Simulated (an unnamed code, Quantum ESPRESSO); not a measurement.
# Zr(0001), 4 layers: capacitance across a vacuum gap, part 5 of 6

Aim: potential against charge for Zr(0001), 4 layers facing a metal electrode, and the capacitance that follows.

Quantum ESPRESSO 7.5; plane-wave DFT, PBE, GBRV ultrasoft pseudopotentials; geometry by the unnamed code with PAW datasets.

So far. Step 8 (Self-consistent run: charge 0.0542 e): Gauss's law asks for a slope of 180.95 q/A = 1.085 eV/Å in the gap; the run gives 1.083. Step 10 (SCF with pw.x: constant Fermi level -5.5 eV): Gauss's law asks for a slope of 180.95 q/A = 0.286 eV/Å in the gap; the run gives 0.286.

### Step 11. Self-consistent run: constant Fermi level -3.5 eV

File mu1.in:

```
&control
  prefix = 'mu1'
  outdir = './out'
  pseudo_dir = './pseudo'
  calculation = 'scf'
  tprnfor = .true.
/
&system
  ibrav = 0
  nat = 4
  ntyp = 1
  ecutwfc = 40
  ecutrho = 200
  occupations = 'smearing'
  smearing = 'mv'
  degauss = 0.02
  assume_isolated = 'esm'
  esm_bc = 'bc3'
  lgcscf = .true.
  gcscf_mu = -3.5
  gcscf_conv_thr = 0.001
/
&electrons
  conv_thr = 1e-09
  mixing_beta = 0.2
  electron_maxstep = 160
  mixing_mode = 'TF'
  diagonalization = 'rmm-davidson'
  diago_rmm_conv = .false.
  diago_full_acc = .true.
/
ATOMIC_SPECIES
  Zr  91.2240  zr_pbe_v1.uspp.F.UPF
CELL_PARAMETERS angstrom
  3.22999999998630 0.00000000000000 0.00000000000000
  1.61499999999315 2.79726205421187 0.00000000000000
  0.00000000000000 0.00000000000000 22.71808500000000
ATOMIC_POSITIONS crystal
  Zr  0.666666666667 0.666666666667 -0.147117798067
  Zr  0.000000000000 0.000000000000 -0.033873437967
  Zr  0.666666666667 0.666666666667 0.083686815655
  Zr  -0.000000000000 -0.000000000000 0.191135592701
K_POINTS automatic
  12 12 1 0 0 0
```

Run with:

```bash
$ OMP_NUM_THREADS=1 mpirun -n 4 pw.x -nk 4 -in mu1.in > mu1.out
```

The program printed:

```text
[banner, memory and clock lines left out]
Program PWSCF v.7.5 starts
[...]
Message from routine iosys:
[...]
Message from routine setup:
[...]
number of electrons       =        48.00
     number of Kohn-Sham states=           29
     kinetic-energy cutoff     =      40.0000  Ry
     charge density cutoff     =     200.0000  Ry
[...]
number of k points=    19  Marzari-Vanderbilt smearing, width (Ry)=  0.0200
[...]
Dense  grid:    66235 G-vectors     FFT dimensions: (  27,  27, 200)
[...]
negative rho (up, down):  2.368E-01 0.000E+00
     Starting wfcs are   52 randomized atomic wfcs
[...]
negative rho (up, down):  2.370E-01 0.000E+00
[...]
estimated scf accuracy    <       0.17198517 Ry
[...]
the Fermi energy          =      -7.10063661 eV
[...]
negative rho (up, down):  2.369E-01 0.000E+00
[...]
estimated scf accuracy    <       0.24465169 Ry
[...]
the Fermi energy          =      -2.42504073 eV
[...]
negative rho (up, down):  2.369E-01 0.000E+00
[...]
estimated scf accuracy    <       0.13087664 Ry
[...]
the Fermi energy          =      -3.93149723 eV
[...]
negative rho (up, down):  2.369E-01 0.000E+00
[...]
estimated scf accuracy    <       0.05628408 Ry
[...]
the Fermi energy          =      -2.98566792 eV
[...]
negative rho (up, down):  2.375E-01 0.000E+00
[...]
estimated scf accuracy    <       0.15155838 Ry
[...]
the Fermi energy          =      -4.66811783 eV
[...]
negative rho (up, down):  2.381E-01 0.000E+00
[...]
estimated scf accuracy    <       0.00511278 Ry
[...]
the Fermi energy          =      -3.42434998 eV
[...]
negative rho (up, down):  2.398E-01 0.000E+00
[...]
estimated scf accuracy    <       0.00141548 Ry
[...]
the Fermi energy          =      -3.32543322 eV
[...]
negative rho (up, down):  2.404E-01 0.000E+00
[...]
estimated scf accuracy    <       0.00162846 Ry
[...]
the Fermi energy          =      -3.67696545 eV
[...]
negative rho (up, down):  2.407E-01 0.000E+00
[...]
estimated scf accuracy    <       0.00069529 Ry
[...]
the Fermi energy          =      -3.58784946 eV
[...]
negative rho (up, down):  2.407E-01 0.000E+00
[...]
estimated scf accuracy    <       0.00020269 Ry
[...]
the Fermi energy          =      -3.46573838 eV
[...]
negative rho (up, down):  2.407E-01 0.000E+00
[...]
estimated scf accuracy    <       0.00048494 Ry
[...]
the Fermi energy          =      -3.50664887 eV
[...]
negative rho (up, down):  2.405E-01 0.000E+00
[...]
estimated scf accuracy    <       0.00029155 Ry
[...]
the Fermi energy          =      -3.51152903 eV
[...]
negative rho (up, down):  2.404E-01 0.000E+00
[...]
estimated scf accuracy    <       0.00007968 Ry
[...]
the Fermi energy          =      -3.50497450 eV
[...]
negative rho (up, down):  2.404E-01 0.000E+00
[...]
estimated scf accuracy    <       0.00001634 Ry
[...]
the Fermi energy          =      -3.48617790 eV
[...]
negative rho (up, down):  2.404E-01 0.000E+00
[...]
estimated scf accuracy    <       0.00002202 Ry
[...]
the Fermi energy          =      -3.49212852 eV
[...]
negative rho (up, down):  2.404E-01 0.000E+00
[...]
estimated scf accuracy    <       0.00000771 Ry
[...]
the Fermi energy          =      -3.48849689 eV
[...]
negative rho (up, down):  2.404E-01 0.000E+00
[...]
estimated scf accuracy    <       0.00000299 Ry
[...]
the Fermi energy          =      -3.49128259 eV
[...]
negative rho (up, down):  2.405E-01 0.000E+00
[...]
estimated scf accuracy    <       0.00000257 Ry
[...]
the Fermi energy          =      -3.49267995 eV
[...]
negative rho (up, down):  2.405E-01 0.000E+00
[...]
estimated scf accuracy    <       0.00000245 Ry
[...]
the Fermi energy          =      -3.49084514 eV
[...]
negative rho (up, down):  2.405E-01 0.000E+00
[...]
estimated scf accuracy    <       0.00000316 Ry
[...]
the Fermi energy          =      -3.49866947 eV
[...]
negative rho (up, down):  2.404E-01 0.000E+00
[...]
estimated scf accuracy    <       0.00000163 Ry
[...]
the Fermi energy          =      -3.49803259 eV
[...]
negative rho (up, down):  2.404E-01 0.000E+00
[...]
estimated scf accuracy    <       0.00000038 Ry
[...]
the Fermi energy          =      -3.49607163 eV
[...]
negative rho (up, down):  2.404E-01 0.000E+00
[...]
estimated scf accuracy    <       0.00000020 Ry
[...]
the Fermi energy          =      -3.49716126 eV
[...]
negative rho (up, down):  2.404E-01 0.000E+00
[...]
estimated scf accuracy    <       0.00000025 Ry
[...]
the Fermi energy          =      -3.49776413 eV
[...]
negative rho (up, down):  2.405E-01 0.000E+00
[...]
estimated scf accuracy    <       0.00000006 Ry
[...]
the Fermi energy          =      -3.49829466 eV
[...]
negative rho (up, down):  2.405E-01 0.000E+00
[...]
estimated scf accuracy    <       0.00000017 Ry
[...]
the Fermi energy          =      -3.49955283 eV
[...]
negative rho (up, down):  2.405E-01 0.000E+00
[...]
estimated scf accuracy    <       0.00000011 Ry
[...]
the Fermi energy          =      -3.49950073 eV
[...]
negative rho (up, down):  2.405E-01 0.000E+00
[...]
estimated scf accuracy    <       0.00000004 Ry
[...]
the Fermi energy          =      -3.49926380 eV
[...]
negative rho (up, down):  2.406E-01 0.000E+00
[...]
estimated scf accuracy    <       0.00000002 Ry
[...]
the Fermi energy          =      -3.49927928 eV
[...]
negative rho (up, down):  2.406E-01 0.000E+00
[...]
estimated scf accuracy    <       0.00000001 Ry
[...]
the Fermi energy          =      -3.49964821 eV
[...]
negative rho (up, down):  2.406E-01 0.000E+00
[...]
estimated scf accuracy    <          6.6E-09 Ry
[...]
the Fermi energy          =      -3.49948555 eV
[...]
negative rho (up, down):  2.406E-01 0.000E+00
[...]
estimated scf accuracy    <          2.6E-09 Ry
[...]
the Fermi energy          =      -3.49979112 eV
[...]
negative rho (up, down):  2.406E-01 0.000E+00
[...]
estimated scf accuracy    <          5.6E-09 Ry
[...]
the Fermi energy          =      -3.49970944 eV
[...]
negative rho (up, down):  2.406E-01 0.000E+00
[...]
estimated scf accuracy    <          3.1E-09 Ry
[...]
the Fermi energy          =      -3.49972011 eV
[...]
negative rho (up, down):  2.406E-01 0.000E+00
[...]
estimated scf accuracy    <          1.2E-09 Ry
[...]
the Fermi energy          =      -3.49970611 eV
[...]
negative rho (up, down):  2.406E-01 0.000E+00
[...]
the Fermi energy is    -3.4997 ev
!    total energy              =    -396.47550919 Ry
     estimated scf accuracy    <          7.2E-10 Ry
!    total charge of GC-SCF    =      -0.00715532 e
     smearing contrib. (-TS)   =      -0.00324004 Ry
     internal energy E=F+TS    =    -396.47226915 Ry
[...]
one-electron contribution =  -31091.63955211 Ry
     hartree contribution      =   15533.11369046 Ry
     xc contribution           =     -70.88985893 Ry
     ewald contribution        =   15232.94161076 Ry
[...]
convergence has been achieved in  36 iterations
     negative rho (up, down):  2.406E-01 0.000E+00
[...]
Total force =     0.027461     Total SCF correction =     0.000602
[...]
```

Read from the output:

* Fermi energy: -3.500 eV
* charge found by GC-SCF: -0.007155 e
* vacuum line at the lower end of the cell, over the Fermi level: 4.158 eV
* slope of the potential above: -0.1429 eV/Å
* vacuum line at the upper end of the cell, over the Fermi level: 3.500 eV

Gauss's law asks for a slope of 180.95 q/A = -0.143 eV/Å in the gap; the run gives -0.143.

### Step 12. SCF with pw.x: between two electrodes with a field of 0.004 Ry/bohr

bc2 puts electrodes at both ends of the cell; esm_efield times the cell length sets the bias between them, and the slab stays neutral.

File bc2.in:

```
&control
  prefix = 'bc2'
  outdir = './out'
  pseudo_dir = './pseudo'
  calculation = 'scf'
  tprnfor = .true.
/
&system
  ibrav = 0
  nat = 4
  ntyp = 1
  ecutwfc = 40
  ecutrho = 200
  occupations = 'smearing'
  smearing = 'mv'
  degauss = 0.02
  assume_isolated = 'esm'
  esm_bc = 'bc2'
  esm_efield = 0.004
/
&electrons
  conv_thr = 1e-07
  mixing_beta = 0.4
  electron_maxstep = 120
  mixing_mode = 'local-TF'
/
ATOMIC_SPECIES
  Zr  91.2240  zr_pbe_v1.uspp.F.UPF
CELL_PARAMETERS angstrom
  3.22999999998630 0.00000000000000 0.00000000000000
  1.61499999999315 2.79726205421187 0.00000000000000
  0.00000000000000 0.00000000000000 22.71808500000000
ATOMIC_POSITIONS crystal
  Zr  0.666666666667 0.666666666667 -0.169126695384
  Zr  0.000000000000 0.000000000000 -0.055882335284
  Zr  0.666666666667 0.666666666667 0.061677918338
  Zr  -0.000000000000 -0.000000000000 0.169126695384
K_POINTS automatic
  12 12 1 0 0 0
```

Run with:

```bash
$ OMP_NUM_THREADS=1 mpirun -n 4 pw.x -nk 4 -in bc2.in > bc2.out
```

The program printed:

```text
[banner, memory and clock lines left out]
Program PWSCF v.7.5 starts
[citation notice left out]

[...]
Message from routine setup:
[...]
bravais-lattice index     =            0
     lattice parameter (alat)  =       6.1038  a.u.
     unit-cell volume          =    1385.1729 (a.u.)^3
     number of atoms/cell      =            4
     number of atomic types    =            1
     number of electrons       =        48.00
     number of Kohn-Sham states=           29
     kinetic-energy cutoff     =      40.0000  Ry
     charge density cutoff     =     200.0000  Ry
     scf convergence threshold =      1.0E-07
     mixing beta               =       0.4000
     number of iterations used =            8  local-TF  mixing
     Exchange-correlation= SLA  PW   PBE  PBE
                           (   1   4   3   4   0   0   0)

     Effective Screening Medium Method
     Boundary Conditions: Metal-Slab-Metal
     total charge in unit cell        =   0.0000
     field strength                   =   0.0040 Ry/a.u.
     grid points for fit at edges     =        4

[...]
PseudoPot. # 1 for Zr read from file:
     ./pseudo/zr_pbe_v1.uspp.F.UPF
     Pseudo is Ultrasoft + core correction, Zval = 12.0
     Generated by new atomic code, or converted to UPF format
     Using radial grid of  887 points,  6 beta functions with:
                l(1) =   0
                l(2) =   0
                l(3) =   1
                l(4) =   1
                l(5) =   2
                l(6) =   2
     Q(r) pseudized with  6 coefficients,  rinner =    1.200   1.200   1.200
                                                       1.200   1.200

     atomic species   valence    mass     pseudopotential
     Zr               12.00    91.22400     Zr( 1.00)

      6 Sym. Ops. (no inversion) found

[...]
number of k points=    19  Marzari-Vanderbilt smearing, width (Ry)=  0.0200
[...]
Dense  grid:    66235 G-vectors     FFT dimensions: (  27,  27, 200)

     Smooth grid:    47453 G-vectors     FFT dimensions: (  25,  25, 180)

     Check: negative core charge=   -0.000001

     Initial potential from superposition of free atoms

     starting charge      47.9914, renormalised to      48.0000

     negative rho (up, down):  2.408E-01 0.000E+00
     Starting wfcs are   52 randomized atomic wfcs

     Self-consistent Calculation

     iteration #  1     ecut=    40.00 Ry     beta= 0.40
     Davidson diagonalization with overlap
     ethr =  1.00E-02,  avg # of iterations =  1.1

     negative rho (up, down):  2.404E-01 0.000E+00

     total energy              =    -396.44467568 Ry
     estimated scf accuracy    <       3.98110005 Ry

     iteration #  2     ecut=    40.00 Ry     beta= 0.40
[...]
negative rho (up, down):  2.408E-01 0.000E+00

[...]
total energy              =    -396.34074868 Ry
     estimated scf accuracy    <       1.76199677 Ry

     iteration #  3     ecut=    40.00 Ry     beta= 0.40
[...]
negative rho (up, down):  2.409E-01 0.000E+00

[...]
total energy              =    -396.40939138 Ry
     estimated scf accuracy    <       0.28182896 Ry

     iteration #  4     ecut=    40.00 Ry     beta= 0.40
[...]
c_bands:  4 eigenvalues not converged
[...]
negative rho (up, down):  2.410E-01 0.000E+00

[...]
total energy              =    -396.44840986 Ry
     estimated scf accuracy    <       0.48195433 Ry

     iteration #  5     ecut=    40.00 Ry     beta= 0.40
[...]
negative rho (up, down):  2.426E-01 0.000E+00

[...]
total energy              =    -396.44056534 Ry
     estimated scf accuracy    <       0.28693746 Ry

     iteration #  6     ecut=    40.00 Ry     beta= 0.40
[...]
negative rho (up, down):  2.432E-01 0.000E+00

[...]
total energy              =    -396.43628771 Ry
     estimated scf accuracy    <       0.96058483 Ry

[...]
iteration # 37     ecut=    40.00 Ry     beta= 0.40
[...]
negative rho (up, down):  2.448E-01 0.000E+00

[...]
total energy              =    -396.47578277 Ry
     estimated scf accuracy    <       0.00000285 Ry

     iteration # 38     ecut=    40.00 Ry     beta= 0.40
[...]
negative rho (up, down):  2.447E-01 0.000E+00

[...]
total energy              =    -396.47582315 Ry
     estimated scf accuracy    <       0.00000053 Ry

     iteration # 39     ecut=    40.00 Ry     beta= 0.40
[...]
c_bands:  3 eigenvalues not converged
[...]
negative rho (up, down):  2.447E-01 0.000E+00

[...]
total energy              =    -396.47581564 Ry
     estimated scf accuracy    <       0.00000100 Ry

     iteration # 40     ecut=    40.00 Ry     beta= 0.40
[...]
negative rho (up, down):  2.447E-01 0.000E+00

[...]
End of self-consistent calculation

          k = 0.0000 0.0000 0.0000 (  5883 PWs)   bands (ev):

   -52.0606 -51.9901 -51.7250 -51.6351 -30.3538 -30.2616 -29.7804 -29.6857
   -29.6857 -29.6297 -29.6297 -29.4391 -29.3916 -29.3916 -29.3125 -29.3125
    -8.2367  -7.4042  -6.4823  -6.0308  -3.2723  -2.9542  -2.4547  -2.3721
    -2.2386  -2.2302  -2.1478  -2.1393  -2.0203

          k = 0.0000 0.0962 0.0000 (  5899 PWs)   bands (ev):

   -52.0549 -51.9839 -51.7192 -51.6305 -30.3385 -30.2536 -29.8011 -29.7246
   -29.6969 -29.6723 -29.6415 -29.4558 -29.4164 -29.4028 -29.3541 -29.3212
    -8.0467  -7.2187  -6.2943  -5.8440  -3.3644  -2.9742  -2.6702  -2.6187
    -2.3812  -2.2610  -2.0840  -2.0059  -1.9882

[...]
the Fermi energy is    -3.0003 ev

!    total energy              =    -396.47582829 Ry
     estimated scf accuracy    <       0.00000003 Ry
     smearing contrib. (-TS)   =      -0.00325335 Ry
     internal energy E=F+TS    =    -396.47257494 Ry

     The total energy is F=E-TS. E is the sum of the following terms:
     one-electron contribution =  -13630.48720102 Ry
     hartree contribution      =    6803.42595870 Ry
     xc contribution           =     -70.88801260 Ry
     ewald contribution        =    6501.47667997 Ry

     convergence has been achieved in  40 iterations

     negative rho (up, down):  2.447E-01 0.000E+00

     Forces acting on atoms (cartesian axes, Ry/au):

     atom    1 type  1   force =     0.00000000    0.00000000    0.01970763
     atom    2 type  1   force =     0.00000000    0.00000000   -0.01981590
     atom    3 type  1   force =     0.00000000    0.00000000    0.00210495
     atom    4 type  1   force =    -0.00000000   -0.00000000   -0.00203059

     Total force =     0.028100     Total SCF correction =     0.000418

[...]
```

This step gave:

```
Fermi energy                                                   : -3.000 eV
slope of the potential below                                   : -0.2285 eV/Å
vacuum line at the lower end of the cell, over the Fermi level : 5.338 eV
slope of the potential above                                   : -0.2260 eV/Å
vacuum line at the upper end of the cell, over the Fermi level : 3.003 eV
```

The potential energy, planar mean oscillates, so the rows of the table below give means over windows of 1 Å about each position, cut where the curve ends. Its maxima inside the range that stand out by 2 % of the span (Å: eV): -2.5: -0.182, 0.1: 0.172, 2.6: -0.939, 6.8: 3.92. Its minima: -3.9: -26.8, -1.2: -26.6, 1.4: -26.5, 3.9: -26.8.

Electrostatic potential energy of an electron; zero at the Fermi level. The potential energy, planar mean by z; means over each step:

z (Å), potential energy, planar mean (eV) and a bar from the least value:
```
      -11        5.2 ##############################
      -10        5.0 ##############################
       -9        4.8 #############################
       -8        4.6 #############################
       -7        4.3 #############################
       -6        3.5 ############################
       -5       -1.1 #######################
       -4      -21.0 
       -3       -6.0 #################
       -2       -8.2 ###############
       -1      -19.0 ##
        0       -1.2 #######################
        1      -16.3 #####
        2      -11.5 ###########
        3       -6.2 #################
        4      -20.9 
        5       -1.1 #######################
        6        3.5 ############################
        7        3.9 ############################
        8        3.8 ############################
        9        3.5 ############################
       10        3.3 ############################
       11        3.1 ############################
```

The set field of 0.103 V/Å over 22.7 Å is a bias of 2.34 V; the two ends of the cell differ by 2.33 eV. The slope in the vacuum is 0.226 eV/Å in size, more than the set field, because the slab carries little of the drop.

(Continued in part 6 of 6.)

[Logs are printed without paths, hosts, clocks, repeated set-up lines and the standing remarks that a program may print on its own settings, such as how far it seeks lower states.]

[Hosts, paths, dates, database ids (printed as entryN), source tags and the programs' standing remarks are cut or masked in the printed files.]

[Maps of the electrostatic potential energy from the unnamed code leave out the sawtooth potential of an applied field or a dipole correction, so their vacuum need not be flat; planar profiles and work functions include it.]
